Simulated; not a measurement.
## How much does Pd in Au(111), 2x2 scatter?

Aim: the resistance that Pd in Au(111), 2x2 adds to the host.

Method: plane-wave DFT, PBE, PAW files; ballistic transport by layer matching (Landauer), zero bias; PAW set soft_1, in the first sound run; inputs show where later runs differ.

This is a report of a sequence of runs, with most program output left out.

**1. Starting point**

The cell holds 44 atoms: 43 Au and 1 Pd. Its edges and angles: a = 5.768 Å, b = 5.768 Å, c = 25.954 Å, α = 86.8°, β = 93.2°, γ = 120.0°. It derives from Au. Regions: lead, 24 atoms (24 Au); scattering region, 20 atoms (19 Au and 1 Pd). The structure is stacked along c, and the current runs across the ab planes.

**2. Transmission at ideal sites**

The defect sits in one plane of the supercell, all atoms on ideal sites; the layers about the cell's end are the lead. The mesh across the current, 12×12, is finer than the density's, because channels open and close sharply across the zone. Energies from -0.1 to 0.1 eV in steps of 0.05 eV are too few for the program's thermal sum, so it prints no conductance; for a metal the transmission near the Fermi level serves, at a fraction of the cost.

Input file input.yaml:

```yaml
crystal:
  lattice:
    - [5.7675164607, 0.0, 0.0]
    - [-2.8837582304, 4.9948157718, 0.0]
    - [-1.4418791152, 0.8324692953, 25.9003660885]
  atoms:
    - { symbol: Au, position: [0.0075757576, 0.9924242424, 0.0454545455] }
    - { symbol: Au, position: [0.0075757576, 0.4924242424, 0.0454545455] }
    - { symbol: Au, position: [0.5075757576, 0.9924242424, 0.0454545455] }
    - { symbol: Au, position: [0.5075757576, 0.4924242424, 0.0454545455] }
    - { symbol: Au, position: [0.1893939394, 0.3106060606, 0.1363636364] }
    - { symbol: Au, position: [0.1893939394, 0.8106060606, 0.1363636364] }
    - { symbol: Au, position: [0.6893939394, 0.3106060606, 0.1363636364] }
    - { symbol: Au, position: [0.6893939394, 0.8106060606, 0.1363636364] }
[... 32 atom lines left out ...]
    - { symbol: Au, position: [0.3257575758, 0.1742424242, 0.9545454545] }
    - { symbol: Au, position: [0.3257575758, 0.6742424242, 0.9545454545] }
    - { symbol: Au, position: [0.8257575758, 0.1742424242, 0.9545454545] }
    - { symbol: Au, position: [0.8257575758, 0.6742424242, 0.9545454545] }
kpoints:
  mp_grid: { grid: [5, 5, 1] }
hamiltonian:
  xc: pbe
  pseudopotentials: { kind: paw, paw: { folder: soft_1 } }
scf:
  occupations: { method: fermi_dirac, width: 0.1 }
output:
  transmission: { leads: [[0, 4]], kmesh: [12, 12], e_range: [-0.1, 0.1], de: 0.05 }
  write_potential: true
  write_density: true
  volumetric_format: npy
  elf: true
```

On the command line:

```sh
$ dft run input.yaml --threads 4 --pin off --max-ram 15360MiB --backend cpu --events-out ev --progress --plain --runs-dir out
```

Elapsed: 15 min, on 4 threads of Arm Neoverse N1, shared host; peak memory 6.4 GiB; 55 min of CPU time.

This run has no spin polarisation although its electron count is odd.

This step gave:

* free energy: -572474.0569 eV
* energy at zero smearing: -572473.7771 eV
* Fermi energy: 20.60 eV
* cell area: 28.81 Å²
* transmission per spin nearest the Fermi level: 3.015
* open channels per spin nearest the Fermi level: 3.188
* step of the lead's potential: 5 meV

Per spin. Table of transmission, zone mean by energy, zero at the Fermi level:

```tsv
energy (eV)	transmission, zone mean
-0.1000	2.99
-0.0500	3.01
0.0000	3.01
0.0500	3.01
0.1000	2.97
```

Per spin. Table of open channels, zone mean, lead by energy, zero at the Fermi level:

```tsv
energy (eV)	open channels, zone mean, lead
-0.1000	3.19
-0.0500	3.19
0.0000	3.19
0.0500	3.19
0.1000	3.15
```

Transmission over k1 and k2. At 0.0000 eV from the Fermi level.

Values, 12 rows by 12 columns:
```
2.92 3.01 2.93 2.95 2.95 2.93 3.01 2.92 2.94 2.94 2.94 2.94
2.94 2.93 3.27 2.95 2.96 2.95 3.26 2.93 2.94 2.94 2.93 2.94
2.94 2.95 2.95 3.65 2.95 2.95 3.65 2.95 2.95 2.94 2.94 2.94
2.94 2.95 2.96 2.95 3.75 2.74 3.75 2.95 2.96 2.95 2.94 2.94
2.92 2.93 2.95 2.95 2.74 2.98 2.98 2.74 2.95 2.95 2.93 2.92
2.94 3.01 3.26 3.65 3.75 2.98 2.97 2.98 3.75 3.65 3.26 3.01
2.92 2.92 2.93 2.95 2.95 2.74 2.98 2.98 2.74 2.95 2.95 2.93
2.94 2.94 2.94 2.95 2.96 2.95 3.75 2.74 3.75 2.95 2.96 2.95
2.94 2.94 2.94 2.94 2.95 2.95 3.65 2.95 2.95 3.65 2.95 2.95
2.94 2.94 2.93 2.94 2.94 2.93 3.26 2.95 2.96 2.95 3.27 2.93
2.92 2.94 2.94 2.94 2.94 2.92 3.01 2.93 2.95 2.95 2.93 3.01
2.94 2.92 2.94 2.94 2.94 2.92 2.94 2.92 2.94 2.94 2.94 2.92
```
Columns: k1 (b1) from -0.5 to 0.417; rows upwards: k2 (b2) from -0.5 to 0.417.

Open channels over k1 and k2. At 0.0000 eV from the Fermi level.

Ten even steps from '0' (3.00) to '9' (4.00):
```
090000900000
009000900000
000900900000
000090900000
000000000000
999990009999
000000000000
000000909000
000000900900
000000900090
000000900009
900000900000
```
Columns: k1 (b1) from -0.5 to 0.417; rows upwards: k2 (b2) from -0.5 to 0.417.

ELF in the ca plane at fractional y = 0.083, with atoms of Pd and Au within 0.2 Å of it. It is the smooth field of the valence electrons, not physical close to the nuclei.

Values, 8 rows by 16 columns, each cell a mean:
```
0.20 0.39 0.52 0.24 0.22 0.15 0.17 0.20 0.41 0.65 0.28 0.19 0.14 0.18 0.21 0.35
0.20 0.42 0.54 0.24 0.25 0.18 0.21 0.22 0.32 0.44 0.23 0.27 0.21 0.32 0.35 0.23
0.20 0.25 0.29 0.25 0.44 0.27 0.30 0.30 0.19 0.21 0.20 0.35 0.24 0.37 0.39 0.22
0.21 0.21 0.27 0.24 0.41 0.24 0.25 0.25 0.25 0.36 0.21 0.24 0.18 0.22 0.23 0.34
0.20 0.39 0.52 0.24 0.22 0.15 0.17 0.20 0.33 0.31 0.24 0.20 0.14 0.18 0.21 0.35
0.20 0.42 0.54 0.24 0.25 0.17 0.21 0.22 0.28 0.37 0.21 0.27 0.21 0.32 0.35 0.23
0.20 0.25 0.29 0.25 0.44 0.27 0.30 0.30 0.19 0.21 0.20 0.35 0.24 0.37 0.39 0.22
0.21 0.21 0.26 0.24 0.41 0.25 0.26 0.24 0.30 0.43 0.23 0.24 0.18 0.22 0.23 0.34
```
Columns run along c (16.0 Å, from fractional 0.15 to 0.76 of the cell), rows up along a (5.8 Å). Atoms in or near the plane, at fractional coordinates: Pd at (0.50, 0.42), Au at (0.50, 0.92).

Valence density in the ca plane at fractional y = 0.083, with atoms of Pd and Au within 0.2 Å of it. It is the smooth field of the valence electrons, not physical close to the nuclei.

Values in e/Å³, 8 rows by 16 columns, each cell a mean:
```
 0  2  6  0  0  0  0  0  3 10  1  0  0  0  0  2
 0  3  6  0  0  0  0  0  1  3  0  1  0  1  1  0
 0  0  1  0  2  1  1  1  0  0  0  1  0  1  2  0
 0  0  1  0  2  0  0  0  1  3  0  0  0  0  0  2
 0  2  6  0  0  0  0  0  3 11  1  0  0  0  0  2
 0  3  6  0  0  0  0  0  1  3  0  1  0  1  1  0
 0  0  1  0  2  1  1  1  0  0  0  1  0  1  2  0
 0  0  1  0  2  0  0  0  1  3  0  0  0  0  0  2
```
Columns run along c (16.0 Å, from fractional 0.15 to 0.76 of the cell), rows up along a (5.8 Å). Atoms in or near the plane, at fractional coordinates: Pd at (0.50, 0.42), Au at (0.50, 0.92).

Electrostatic potential energy in the ca plane at fractional y = 0.083, with atoms of Pd and Au within 0.2 Å of it. With pseudopotentials it is smooth inside the atoms' cores, unlike the true potential.

Ten even steps from '0' (-27 eV) to '9' (23 eV), each cell a mean:
```
99985113799989999999998300027999999999999961
99961001599999999999998300028999999999889974
99961001599999999999998521259998899987568998
99984114799777899987899876789987689974236999
99998668997434799866799999999975579974236999
89999999997323699866799998899987789986568986
89999889997435799888899853479998899998889972
99997445899778999999999510038999999999999961
99973001699999999999998300028999999999999972
99961000599999999999998400048999999998778986
99972002699988999988999753589988789985347999
99986346898656899877899998999986679973136999
99999889997323699865799999999976689974347998
89999999997323799876899976689988899998779984
99998768998656899988999620158999999999999961
```
Columns run along c (16.0 Å, from fractional 0.15 to 0.76 of the cell; values clipped at the 3rd and 97th percentile), rows up along a (5.8 Å). Atoms in or near the plane, at fractional coordinates: Pd at (0.50, 0.42), Au at (0.50, 0.92).

Over the solved energies the transmission per spin lies between 2.97 and 3.01, out of 3.18 channels of the lead on average (up to 3.19).

**3. Resistance at ideal sites**

This step: plane-wave DFT, PBE, PAW files; ballistic transport by layer matching (Landauer), zero bias; area resistance of the defect plane and resistivity an atomic per cent; PAW set soft_1.

Numbers from this step:

| Property | Result |
| --- | --- |
| area resistance | 0.06871 fΩ m² |
| T over the leads' mean channel count | 0.9444 |
| resistivity per at.% scaled from this dense plane, with the factor 3/4 for isotropic scattering | 0.8755 µΩ cm |

Averaged over the energies near the Fermi level, 94.4 % of the channels pass, which makes 0.0687 fΩ m².

By hand, with T and the leads' channels N averaged over the energies near the Fermi level: RA = A (h/2e²)(1/T − 1/N) = 28.81×10⁻²⁰ m² × 12 906 Ω × (1/3.010 − 1/3.188) = 0.0687 fΩ m². Per atomic per cent: RA × A / V_atom × 0.01 × 3/4 = 0.876 µΩ cm, with the host's V_atom = 16.96 Å³.

**4. Relaxing the neighbours**

The neighbours of the defect are let go while the lead's layers stay on their sites, since a lead must repeat to 0.01 Å.

This step: plane-wave DFT, PBE, PAW files; relaxation with the lead's layers held; PAW set soft_1.

Edit input.yaml of step 2 so:

```diff
@@ -57,7 +57,6 @@
   occupations: { method: fermi_dirac, width: 0.1 }
-output:
-  transmission: { leads: [[0, 4]], kmesh: [12, 12], e_range: [-0.1, 0.1], de: 0.05 }
-  write_potential: true
-  write_density: true
-  volumetric_format: npy
-  elf: true
+relax:
+  f_tol: 0.03
+  max_steps: 40
+  constraints:
+    - { sites: [0, 1, 2, 3, 4, 5, 6, 7, 8, 9, 10, 11, 32, 33, 34, 35, 36, 37, 38, 39, 40, 41, 42, 43] }
```

Wall time 6 min (4 threads); peak memory 6.6 GiB.

Step by step:

```tsv
step	energy less that of the first step (eV)	largest force component (eV/Å)
1	0.0000	0.1616
2	0.0164	0.2430
3	-0.0140	0.0159
```

Relaxation step 2 was tried and not accepted.

Forces are held to the 4 operations that the run works with; a distortion that breaks them can't arise in this run.

The atoms that moved most (Å):

```tsv
atom	dx	dy	dz	length
Au18	-0.001	0.009	0.024	0.026
Au19	-0.008	-0.003	0.024	0.026
Au25	0.008	0.003	-0.024	0.026
Au28	0.001	-0.009	-0.024	0.026
Au17	0.006	-0.003	0.024	0.025
Au27	-0.006	0.003	-0.024	0.025
Au14	-0.001	0.000	0.013	0.013
Au32	0.001	0.000	-0.013	0.013
```

This step gave:

| Item | Value |
| --- | --- |
| free energy | -572474.0710 eV |
| energy at zero smearing | -572473.7904 eV |

The largest force component on a free atom ends at 0.016 eV/Å, under the tolerance of 0.03, after 3 steps.

**5. Transmission after relaxation, relaxed yes**

The transmission is solved again on the relaxed atoms.

This step: plane-wave DFT, PBE, PAW files; ballistic transport by layer matching (Landauer), zero bias; PAW set soft_1.

Input file input.yaml:

```yaml
crystal:
  lattice:
    - [5.7675164608, 0.0, 0.0]
    - [-2.8837582304, 4.9948157717, 0.0]
    - [-1.4418791152, 0.8324692953, 25.9003660885]
  atoms:
    - { symbol: Au, position: [0.0075757576, 0.9924242424, 0.0454545455] }
    - { symbol: Au, position: [0.0075757576, 0.4924242424, 0.0454545455] }
    - { symbol: Au, position: [0.5075757576, 0.9924242424, 0.0454545455] }
    - { symbol: Au, position: [0.5075757576, 0.4924242424, 0.0454545455] }
    - { symbol: Au, position: [0.1893939394, 0.3106060606, 0.1363636364] }
    - { symbol: Au, position: [0.1893939394, 0.8106060606, 0.1363636364] }
    - { symbol: Au, position: [0.6893939394, 0.3106060606, 0.1363636364] }
    - { symbol: Au, position: [0.6893939394, 0.8106060606, 0.1363636364] }
[... 32 atom lines left out ...]
    - { symbol: Au, position: [0.3257575758, 0.1742424242, 0.9545454545] }
    - { symbol: Au, position: [0.3257575758, 0.6742424242, 0.9545454545] }
    - { symbol: Au, position: [0.8257575758, 0.1742424242, 0.9545454545] }
    - { symbol: Au, position: [0.8257575758, 0.6742424242, 0.9545454545] }
kpoints:
  mp_grid: { grid: [5, 5, 1] }
hamiltonian:
  xc: pbe
  pseudopotentials: { kind: paw, paw: { folder: soft_1 } }
scf:
  occupations: { method: fermi_dirac, width: 0.1 }
output:
  transmission:
    leads: [[0, 4]]
    kmesh: [10, 10]
    e_range: [-0.05, 0.05]
    de: 0.05
  write_potential: true
  write_density: true
  volumetric_format: npy
```

Elapsed: 10 min, on 4 threads; peak memory 6.4 GiB; 40 min of CPU time.

This step gave:

```yaml
free_energy: -572474.0709 eV
energy_at_zero_smearing: -572473.7902 eV
transmission_per_spin_nearest_the_fermi_level: 3.029
open_channels_per_spin_nearest_the_fermi_level: 3.21
step_of_the_lead_s_potential: 4.1 meV
```

Per spin. The transmission, zone mean by energy, zero at the Fermi level:

```tsv
energy (eV)	transmission, zone mean
-0.0500	3.02
0.0000	3.03
0.0500	3.03
```

Transmission over k1 and k2. At 0.0000 eV from the Fermi level.

Ten even steps from '0' (2.79) to '9' (3.85):
```
1211121111
1161161111
1119091111
1110000111
1269010962
1111000011
1111190911
1111161161
1111121112
1111111111
```
Columns: k1 (b1) from -0.5 to 0.4; rows upwards: k2 (b2) from -0.5 to 0.4.

Over the solved energies the transmission per spin lies between 3.02 and 3.03, out of 3.21 channels of the lead on average (up to 3.21).

**6. Resistance after relaxation**

This step: plane-wave DFT, PBE, PAW files; ballistic transport by layer matching (Landauer), zero bias; area resistance of the defect plane and resistivity an atomic per cent; PAW set soft_1.

This step gave:

- area resistance: 0.07018 fΩ m²
- T over the leads' mean channel count: 0.9429
- resistivity per at.% scaled from this dense plane, with the factor 3/4 for isotropic scattering: 0.8942 µΩ cm

Averaged over the energies near the Fermi level, 94.3 % of the channels pass, which makes 0.0702 fΩ m², against 0.0687 on ideal sites.

**7. Results**

```json
{
  "share of channels that pass, rigid": "0.944",
  "area resistance, rigid": "0.0687 fΩ m²",
  "resistivity per at.% from the area resistance, times 3/4, rigid": "0.875 µΩ cm",
  "share of channels that pass, relaxed": "0.943",
  "area resistance, relaxed": "0.0702 fΩ m²",
  "resistivity per at.% from the area resistance, times 3/4, relaxed": "0.894 µΩ cm"
}
```

What this shows: The plane of defects adds 0.070 fΩ m². Scaled to one atomic per cent that is 1.2 µΩ cm as it stands and 0.89 with the factor 3/4 for isotropic scattering on a spherical Fermi surface. These are rough estimates of the dilute value, not bounds. One Pd in each 2x2 cell reflects 5.7 % of the lead's channels. The relaxed cell differs by 2.1 % in resistance; between the two runs the lead's own channel count goes from 3.19 to 3.21, so sampling may have a part in it. The defects form a dense periodic sheet that scatters coherently, unlike a dilute random alloy. T and N are means over the solved energies nearest the Fermi level. Spin-orbit coupling is left out, which matters for Au.

[Logs are printed without paths, hosts, clocks, repeated set-up lines and the standing remarks that a program may print on its own settings, such as how far it seeks lower states.]

[Hosts, paths, dates, database ids (printed as entryN), source tags and the programs' standing remarks are cut or masked in the printed files.]
